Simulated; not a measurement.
# Thickness series of a Ir/BeO/Os junction, part 2 of 3

Wanted: T(E), the conductance and its decay constant for Ir/BeO/Os. The lower electrode is Ir fcc(111), the upper one Os hcp(0001); the barrier is BeO zinc blende(111) (whole bilayers). In the first transport cell, after relaxation, the nearest pair of electrode and barrier is Ir–O at 2.16 Å, along the normal, at the lower face and Os–Be at 2.64 Å, along the normal, at the upper one. All share a net of side 2.719 Å, which strains the lower electrode by -0.6 %, the upper one by -1.1 % and the barrier by +0.7 %, against typed lattice constants near PBE's. The first steps treat the bulk electrodes alone.

PBE DFT, plane waves, PAW files (the session's first sound run).

So far, transmission at the Fermi level (a spin, zone mean): step 5 (transmission over a wide range of energy) 5.7e-5. Also channels of the lower lead: step 5 1.52.

### Step 6. Conductance, atomic planes in the barrier 4, gap between the electrodes 7.51 Å

System of this step: Ir/BeO/Os. The cell holds 23 atoms: 8 Ir, 2 O, 2 Be and 11 Os. Its edges and angles: a = 2.719 Å, b = 2.719 Å, c = 59.018 Å, α = 90.0°, β = 90.0°, γ = 120.0°. Regions: left electrode, 8 atoms (8 Ir); barrier, 4 atoms (2 O and 2 Be); right electrode, 11 atoms (11 Os). Vacuum lies along c.

The conductance needs T(E) within ten thermal energies of the Fermi level, on steps under 1.5 kT, and a finer mesh (30×30), since the current can rest on few wavevectors.

File input.yaml:

```yaml
crystal:
  lattice:
    - [2.719, 0.0, 0.0]
    - [-1.3595, 2.3547230729, 0.0]
    - [0.0, 0.0, 59.0183711386]
  atoms:
    - { symbol: Ir, position: [0.66666667, 0.33333333, 0.1186071365] }
    - { symbol: Ir, position: [0.0, 0.0, 0.1566245604] }
    - { symbol: Ir, position: [0.33333333, 0.66666667, 0.1946419843] }
    - { symbol: Ir, position: [0.66666667, 0.33333333, 0.2326594082] }
    - { symbol: Ir, position: [0.0, 0.0, 0.2706768321] }
    - { symbol: Ir, position: [0.33333333, 0.66666667, 0.308694256] }
    - { symbol: Ir, position: [0.66666667, 0.33333333, 0.3467116799] }
    - { symbol: Ir, position: [0.0, 0.0, 0.3837074902] }
    - { symbol: O, position: [0.0, 0.0, 0.4203509445] }
    - { symbol: Be, position: [0.33333333, 0.66666667, 0.4284812582] }
    - { symbol: O, position: [0.33333333, 0.66666667, 0.4571030549] }
    - { symbol: Be, position: [0.66666667, 0.33333333, 0.4661926779] }
    - { symbol: Os, position: [0.66666667, 0.33333333, 0.5109284877] }
    - { symbol: Os, position: [0.33333333, 0.66666667, 0.5475035619] }
    - { symbol: Os, position: [0.66666667, 0.33333333, 0.5846023732] }
    - { symbol: Os, position: [0.33333333, 0.66666667, 0.6217011845] }
    - { symbol: Os, position: [0.66666667, 0.33333333, 0.6587999958] }
    - { symbol: Os, position: [0.33333333, 0.66666667, 0.6958988071] }
    - { symbol: Os, position: [0.66666667, 0.33333333, 0.7329976184] }
    - { symbol: Os, position: [0.33333333, 0.66666667, 0.7700964297] }
    - { symbol: Os, position: [0.66666667, 0.33333333, 0.8071952409] }
    - { symbol: Os, position: [0.33333333, 0.66666667, 0.8442940522] }
    - { symbol: Os, position: [0.66666667, 0.33333333, 0.8813928635] }
kpoints:
  mp_grid: { grid: [12, 12, 1] }
scf:
  occupations: { method: fermi_dirac, width: 0.1 }
  max_iter: 150
hamiltonian:
  xc: pbe
output:
  transmission:
    kmesh: [30, 30]
    e_range: [-0.26, 0.27]
    de: 0.0375
    leads: [[3, 4], [17, 19]]
```

Started as:

```bash
$ dft run input.yaml --threads 4 --pin off --max-ram 10240MiB --backend cpu --events-out ev --progress --plain --runs-dir out
```

The job ended after 2.4 min (4 threads of Intel Xeon Platinum 8259CL at 2.50GHz (Skylake/Cascade Lake), shared host; peak memory 2.2 GiB).

This step gave:

```
free energy                                         : -222034.2763 eV
Fermi energy                                        : 17.79 eV
transmission at the Fermi level (a spin, zone mean) : 0.01794
channels of the lower lead                          : 1.616
channels of the upper lead                          : 1.188
potential step in the lower lead                    : 9.7 meV
ballistic conductance of the lower lead             : 1.93e15 S/m²
potential step in the upper lead                    : 11.3 meV
ballistic conductance of the upper lead             : 1.43e15 S/m²
junction conductance                                : 2.04e13 S/m²
error estimates by source, in the log's order       : 0.3, 0.5, 32.2, 15.6, 5.8 %
resistance-area product beyond the leads            : 0.04843 Ω um²
```

One spin. Transmission, zone mean against energy, zero at the Fermi level:

```csv
energy (eV),"transmission, zone mean"
-0.260,0.0133
-0.223,0.00920
-0.185,0.00962
-0.147,0.0101
-0.110,0.00920
-0.072,0.0107
-0.035,0.0172
0.003,0.0179
0.040,0.0113
0.077,0.0101
0.115,0.00917
0.152,0.00919
0.190,0.0101
0.228,0.0128
0.265,0.0161
```

One spin. The open channels, zone mean by energy, zero at the Fermi level:

```csv
energy (eV),lower lead,upper lead
-0.260,1.49,1.28
-0.223,1.51,1.22
-0.185,1.54,1.23
-0.147,1.55,1.21
-0.110,1.58,1.19
-0.072,1.58,1.21
-0.035,1.60,1.19
0.003,1.62,1.19
0.040,1.57,1.15
0.077,1.58,1.15
0.115,1.66,1.15
0.152,1.68,1.17
0.190,1.67,1.23
0.228,1.67,1.21
0.265,1.64,1.19
```

Transmission over k1 and k2. At 0.0025 eV from the Fermi level.

Ten even steps from '_' (0.000) to '@' (0.273), each cell a mean:
```
......____@@__________**--____......______________________..
__________##____________++::________________________________
__..________________________________....____________________
::**##::__________________________::##**::__________________
____________________________________________________________
____________________________________________________________
..________________________________________________::________
..**______________________________________________##________
__..##____________________________________________@@________
..____::__________________________________________::____....
....____________________________________________________....
......____..__________________________________________..____
__________##__________________________________________::++__
__________@@____________________________________________::##
::________::________________________________________________
____________________________________________________________
____________________________________________________________
..__________________..--==..__________________________..==--
..__________________..--==..__________________________..----
__________________________________--::____________++________
..________________________......____**==__________@@____....
....______--________::____........____--::________++____....
```
Columns: k1 (b1) from -0.5 to 0.467; rows upwards: k2 (b2) from -0.5 to 0.467.

G = 2.0e13 S/m² (1/G = 0.0490 Ω µm²). The largest error estimate is 32 %, from the mesh across the current. In the worse lead the potential repeats within 11 meV, which the program lets pass, though it still puts 16 % of error on the junction's conductance through them. By hand, Landauer's formula with T at one energy: G = (e²/h) ΣT / A = 3.874e-5 S × 0.0359 / 6.402 Å² = 2.2e13 S/m², with T summed over both spins. The printed value averages T over the Fermi window and is 0.94 times this.

### Step 7. Conductance, atomic planes in the barrier 6, gap between the electrodes 9.71 Å

System of this step: Ir/BeO/Os. The cell holds 25 atoms: 8 Ir, 3 O, 3 Be and 11 Os. Cell: a = 2.719 Å, b = 2.719 Å, c = 61.225 Å, α = 90.0°, β = 90.0°, γ = 120.0°. Regions: left electrode, 8 atoms (8 Ir); barrier, 6 atoms (3 O and 3 Be); right electrode, 11 atoms (11 Os). Vacuum lies along c.

Barrier layers are added or taken out in the middle, and the relaxed faces stay.

File input.yaml:

```yaml
crystal:
  lattice:
    - [2.719, 0.0, 0.0]
    - [-1.3595, 2.3547230729, 0.0]
    - [0.0, 0.0, 61.224750137]
  atoms:
    - { symbol: Ir, position: [0.66666667, 0.33333333, 0.1143328472] }
    - { symbol: Ir, position: [0.0, 0.0, 0.1509802231] }
    - { symbol: Ir, position: [0.33333333, 0.66666667, 0.187627599] }
    - { symbol: Ir, position: [0.66666667, 0.33333333, 0.2242749749] }
    - { symbol: Ir, position: [0.0, 0.0, 0.2609223508] }
    - { symbol: Ir, position: [0.33333333, 0.66666667, 0.2975697268] }
    - { symbol: Ir, position: [0.66666667, 0.33333333, 0.3342171027] }
    - { symbol: Ir, position: [0.0, 0.0, 0.3698796813] }
[... 13 atom lines left out ...]
    - { symbol: Os, position: [0.66666667, 0.33333333, 0.7783815498] }
    - { symbol: Os, position: [0.0, 0.0, 0.8141434175] }
    - { symbol: Os, position: [0.66666667, 0.33333333, 0.8499052852] }
    - { symbol: Os, position: [0.0, 0.0, 0.8856671528] }
kpoints:
  mp_grid: { grid: [12, 12, 1] }
scf:
  occupations: { method: fermi_dirac, width: 0.1 }
  max_iter: 150
hamiltonian:
  xc: pbe
output:
  transmission:
    kmesh: [30, 30]
    e_range: [-0.26, 0.27]
    de: 0.0375
    leads: [[3, 4], [19, 21]]
```

Wall time 2 min (4 threads); peak memory 2.4 GiB; 7.4 min of CPU time.

Numbers from this step:

One spin. Table of transmission, zone mean by energy, zero at the Fermi level:

```csv
energy (eV),"transmission, zone mean"
-0.260,6.1e-4
-0.223,5.5e-4
-0.185,5.7e-4
-0.147,6.2e-4
-0.110,6.4e-4
-0.072,7.1e-4
-0.035,0.00115
0.003,8.1e-4
0.040,7.1e-4
0.077,7.7e-4
0.115,7.0e-4
0.152,8.5e-4
0.190,9.7e-4
0.228,0.00162
0.265,0.00105
```

One spin. Open channels, zone mean against energy, zero at the Fermi level:

(Unchanged from step 6.)

Transmission over k1 and k2. At 0.0025 eV from the Fermi level.

Ten even steps from '0' (0.00 × 1e-3) to '9' (8.86 × 1e-3), each cell a mean:
```
211013000000300112000011200002
100008000000530001000001100000
001001000000010001100000000000
007400000000000004700011000011
000000000000000000000001200031
000000001111111100000000200011
000000001111111110000000010000
000000001122212211100000010000
008100001121111112110000091000
200300001121100001211000030012
210000011122100000121110000012
221001000112210000112110000100
111019000001111100112110000360
000003000000112211122110000021
000001000000011111121110000000
010000100000001111111110000000
013000200000000100000000000000
012000021000420000000000000240
000000000000420000000000000241
000000110000000004200000060000
210000221000021100600000061011
221001000000022211000000010012
```
Columns: k1 (b1) from -0.5 to 0.467; rows upwards: k2 (b2) from -0.5 to 0.467.

G = 1.5e12 S/m² (1/G = 0.649 Ω µm²), 0.076 times the step before of this kind. The largest error estimate is 39 %, from the mesh across the current. In the worse lead the potential repeats within 11 meV, which the program lets pass, though it still puts 25 % of error on the junction's conductance through them.

### Step 8. Conductance, 27 atoms

System of this step: Ir/BeO/Os. The cell holds 27 atoms: 8 Ir, 4 O, 4 Be and 11 Os. Cell: a = 2.719 Å, b = 2.719 Å, c = 63.431 Å, α = 90.0°, β = 90.0°, γ = 120.0°. Regions: left electrode, 8 atoms (8 Ir); barrier, 8 atoms (4 O and 4 Be); right electrode, 11 atoms (11 Os). Vacuum lies along c.

File input.yaml:

```yaml
crystal:
  lattice:
    - [2.719, 0.0, 0.0]
    - [-1.3595, 2.3547230729, 0.0]
    - [0.0, 0.0, 63.4311291353]
  atoms:
    - { symbol: Ir, position: [0.66666667, 0.33333333, 0.1103559103] }
    - { symbol: Ir, position: [0.0, 0.0, 0.1457285494] }
    - { symbol: Ir, position: [0.33333333, 0.66666667, 0.1811011884] }
    - { symbol: Ir, position: [0.66666667, 0.33333333, 0.2164738274] }
    - { symbol: Ir, position: [0.0, 0.0, 0.2518464665] }
    - { symbol: Ir, position: [0.33333333, 0.66666667, 0.2872191055] }
    - { symbol: Ir, position: [0.66666667, 0.33333333, 0.3225917445] }
    - { symbol: Ir, position: [0.0, 0.0, 0.3570138412] }
[... 15 atom lines left out ...]
    - { symbol: Os, position: [0.0, 0.0, 0.7860902931] }
    - { symbol: Os, position: [0.33333333, 0.66666667, 0.8206082253] }
    - { symbol: Os, position: [0.0, 0.0, 0.8551261575] }
    - { symbol: Os, position: [0.33333333, 0.66666667, 0.8896440897] }
kpoints:
  mp_grid: { grid: [12, 12, 1] }
scf:
  occupations: { method: fermi_dirac, width: 0.1 }
  max_iter: 150
hamiltonian:
  xc: pbe
output:
  transmission:
    kmesh: [30, 30]
    e_range: [-0.26, 0.27]
    de: 0.0375
    leads: [[3, 4], [21, 23]]
```

Elapsed: 2.7 min, on 4 threads; peak memory 2.5 GiB.

G = 6.6e10 S/m² (1/G = 15.2 Ω µm²), 0.043 times the step before of this kind. The largest error estimate is 22 %, from the leads' potential steps. In the worse lead the potential repeats within 20 meV, which the program lets pass, though it still puts 22 % of error on the junction's conductance through them.

### Step 9. Conductance on a fine mesh, atomic planes in the barrier 10, gap between the electrodes 14.13 Å

System of this step: Ir/BeO/Os. The cell holds 29 atoms: 8 Ir, 5 O, 5 Be and 11 Os. Cell: a = 2.719 Å, b = 2.719 Å, c = 65.638 Å, α = 90.0°, β = 90.0°, γ = 120.0°. Regions: left electrode, 8 atoms (8 Ir); barrier, 10 atoms (5 O and 5 Be); right electrode, 11 atoms (11 Os). Vacuum lies along c.

File input.yaml:

```yaml
crystal:
  lattice:
    - [2.719, 0.0, 0.0]
    - [-1.3595, 2.3547230729, 0.0]
    - [0.0, 0.0, 65.6375081337]
  atoms:
    - { symbol: Ir, position: [0.66666667, 0.33333333, 0.1066463399] }
    - { symbol: Ir, position: [0.0, 0.0, 0.1408299415] }
    - { symbol: Ir, position: [0.33333333, 0.66666667, 0.1750135432] }
    - { symbol: Ir, position: [0.66666667, 0.33333333, 0.2091971449] }
    - { symbol: Ir, position: [0.0, 0.0, 0.2433807466] }
    - { symbol: Ir, position: [0.33333333, 0.66666667, 0.2775643483] }
    - { symbol: Ir, position: [0.66666667, 0.33333333, 0.31174795] }
    - { symbol: Ir, position: [0.0, 0.0, 0.3450129615] }
[... 17 atom lines left out ...]
    - { symbol: Os, position: [0.33333333, 0.66666667, 0.7932807837] }
    - { symbol: Os, position: [0.66666667, 0.33333333, 0.8266384092] }
    - { symbol: Os, position: [0.33333333, 0.66666667, 0.8599960347] }
    - { symbol: Os, position: [0.66666667, 0.33333333, 0.8933536601] }
kpoints:
  mp_grid: { grid: [12, 12, 1] }
scf:
  occupations: { method: fermi_dirac, width: 0.1 }
  max_iter: 150
hamiltonian:
  xc: pbe
output:
  transmission:
    kmesh: [30, 30]
    e_range: [-0.26, 0.27]
    de: 0.0375
    leads: [[3, 4], [23, 25]]
```

Wall time 2.2 min (4 threads); peak memory 2.7 GiB; 8.1 min of CPU time.

G = 6.0e9 S/m² (1/G = 167 Ω µm²), 0.091 times the step before of this kind. Apart from band edges and resonances, the largest error estimate is 27 %, from the mesh across the current. For edges and narrow resonances that could lie between the energies solved the program puts 65 %, while dropping every other energy moves G by 0.2 %. In the worse lead the potential repeats within 20 meV, which the program lets pass, though it still puts 27 % of error on the junction's conductance through them.

### Step 10. Conductance, atomic planes in the barrier 12, gap between the electrodes 16.33 Å

System of this step: Ir/BeO/Os. The cell holds 31 atoms: 8 Ir, 6 O, 6 Be and 11 Os. Cell: a = 2.719 Å, b = 2.719 Å, c = 67.844 Å, α = 90.0°, β = 90.0°, γ = 120.0°. Regions: left electrode, 8 atoms (8 Ir); barrier, 12 atoms (6 O and 6 Be); right electrode, 11 atoms (11 Os). Vacuum lies along c.

File input.yaml:

```yaml
crystal:
  lattice:
    - [2.719, 0.0, 0.0]
    - [-1.3595, 2.3547230729, 0.0]
    - [0.0, 0.0, 67.8438871321]
  atoms:
    - { symbol: Ir, position: [0.66666667, 0.33333333, 0.1031780503] }
    - { symbol: Ir, position: [0.0, 0.0, 0.136249953] }
    - { symbol: Ir, position: [0.33333333, 0.66666667, 0.1693218557] }
    - { symbol: Ir, position: [0.66666667, 0.33333333, 0.2023937584] }
    - { symbol: Ir, position: [0.0, 0.0, 0.2354656611] }
    - { symbol: Ir, position: [0.33333333, 0.66666667, 0.2685375638] }
    - { symbol: Ir, position: [0.66666667, 0.33333333, 0.3016094665] }
    - { symbol: Ir, position: [0.0, 0.0, 0.3337926529] }
[... 19 atom lines left out ...]
    - { symbol: Os, position: [0.66666667, 0.33333333, 0.8000035845] }
    - { symbol: Os, position: [0.0, 0.0, 0.8322763729] }
    - { symbol: Os, position: [0.66666667, 0.33333333, 0.8645491613] }
    - { symbol: Os, position: [0.0, 0.0, 0.8968219497] }
kpoints:
  mp_grid: { grid: [12, 12, 1] }
scf:
  occupations: { method: fermi_dirac, width: 0.1 }
  max_iter: 150
hamiltonian:
  xc: pbe
output:
  transmission:
    kmesh: [30, 30]
    e_range: [-0.26, 0.27]
    de: 0.0375
    leads: [[3, 4], [25, 27]]
```

Run time: 2.3 min. Hardware: 4 threads; peak memory 2.9 GiB.

One spin. The transmission, zone mean by energy, zero at the Fermi level:

```csv
energy (eV),"transmission, zone mean"
-0.260,3.9e-7
-0.223,3.2e-7
-0.185,3.2e-7
-0.147,3.1e-7
-0.110,2.8e-7
-0.072,2.9e-7
-0.035,3.5e-7
0.003,2.9e-7
0.040,2.7e-7
0.077,2.6e-7
0.115,2.5e-7
0.152,2.6e-7
0.190,2.7e-7
0.228,3.7e-7
0.265,2.7e-7
```

G = 4.1e8 S/m² (1/G = 2432 Ω µm²), 0.069 times the step before of this kind. Apart from band edges and resonances, the largest error estimate is 16 %, from the mesh across the current. For edges and narrow resonances that could lie between the energies solved the program puts 383 %, while dropping every other energy moves G by 0.2 %. In the worse lead the potential repeats within 11 meV, which the program lets pass, though it still puts 13 % of error on the junction's conductance through them.

### Step 11. Comparing the runs

Times are for 4 threads of Intel Xeon Platinum 8259CL at 2.50GHz (Skylake/Cascade Lake), shared host. Results by setting:

```csv
no.,gap between the electrodes (Å),junction conductance (S/m²),resistance-area product beyond the leads (Ω um²),time,memory (GiB)
1,7.51,2.04e13,0.04843,2.4 min,2.2
2,9.71,1.54e12,0.6488,2 min,2.4
3,11.92,6.56e10,15.24,2.7 min,2.5
4,14.13,5.98e9,167.2,2.2 min,2.7
5,16.33,4.11e8,2432,2.3 min,2.9
```

The runs together. The transmission, zone mean by energy, zero at the Fermi level:

```csv
energy (eV),7.51,9.71,11.92,14.13,16.33
-0.260,0.0133,6.1e-4,6.6e-5,3.5e-6,3.9e-7
-0.223,0.00920,5.5e-4,4.7e-5,3.4e-6,3.2e-7
-0.185,0.00962,5.7e-4,5.0e-5,3.4e-6,3.2e-7
-0.147,0.0101,6.2e-4,4.9e-5,3.4e-6,3.1e-7
-0.110,0.00920,6.4e-4,4.5e-5,3.3e-6,2.8e-7
-0.072,0.0107,7.1e-4,4.7e-5,3.6e-6,2.9e-7
-0.035,0.0172,0.00115,5.7e-5,5.2e-6,3.5e-7
0.003,0.0179,8.1e-4,4.5e-5,3.7e-6,2.9e-7
0.040,0.0113,7.1e-4,4.0e-5,3.5e-6,2.7e-7
0.077,0.0101,7.7e-4,3.8e-5,3.5e-6,2.6e-7
0.115,0.00917,7.0e-4,3.5e-5,3.4e-6,2.5e-7
0.152,0.00919,8.5e-4,3.5e-5,3.6e-6,2.6e-7
0.190,0.0101,9.7e-4,3.8e-5,3.6e-6,2.7e-7
0.228,0.0128,0.00162,5.1e-5,4.0e-6,3.7e-7
0.265,0.0161,0.00105,4.9e-5,4.7e-6,2.7e-7
```

### Step 12. Decay with thickness

This step: Fit of the logarithm of the conductance against the barrier's thickness, from PBE DFT, plane waves, PAW files.

No new run: the logarithm is fitted against the thickness.

Numbers from this step:

```
decay constant of the conductance : 1.23 Å⁻¹
r.m.s. misfit of ln G             : 0.15
```

From the end points alone, β = ln(2.04e+13 / 4.11e+08) / 8.82 Å = 10.81 / 8.82 Å = 1.23 Å⁻¹.

(Part 2 of 3 ends here.)

[Logs are printed without paths, hosts, clocks, repeated set-up lines and the standing remarks that a program may print on its own settings, such as how far it seeks lower states.]

[Hosts, paths, dates, database ids (printed as entryN), source tags and the programs' standing remarks are cut or masked in the printed files.]
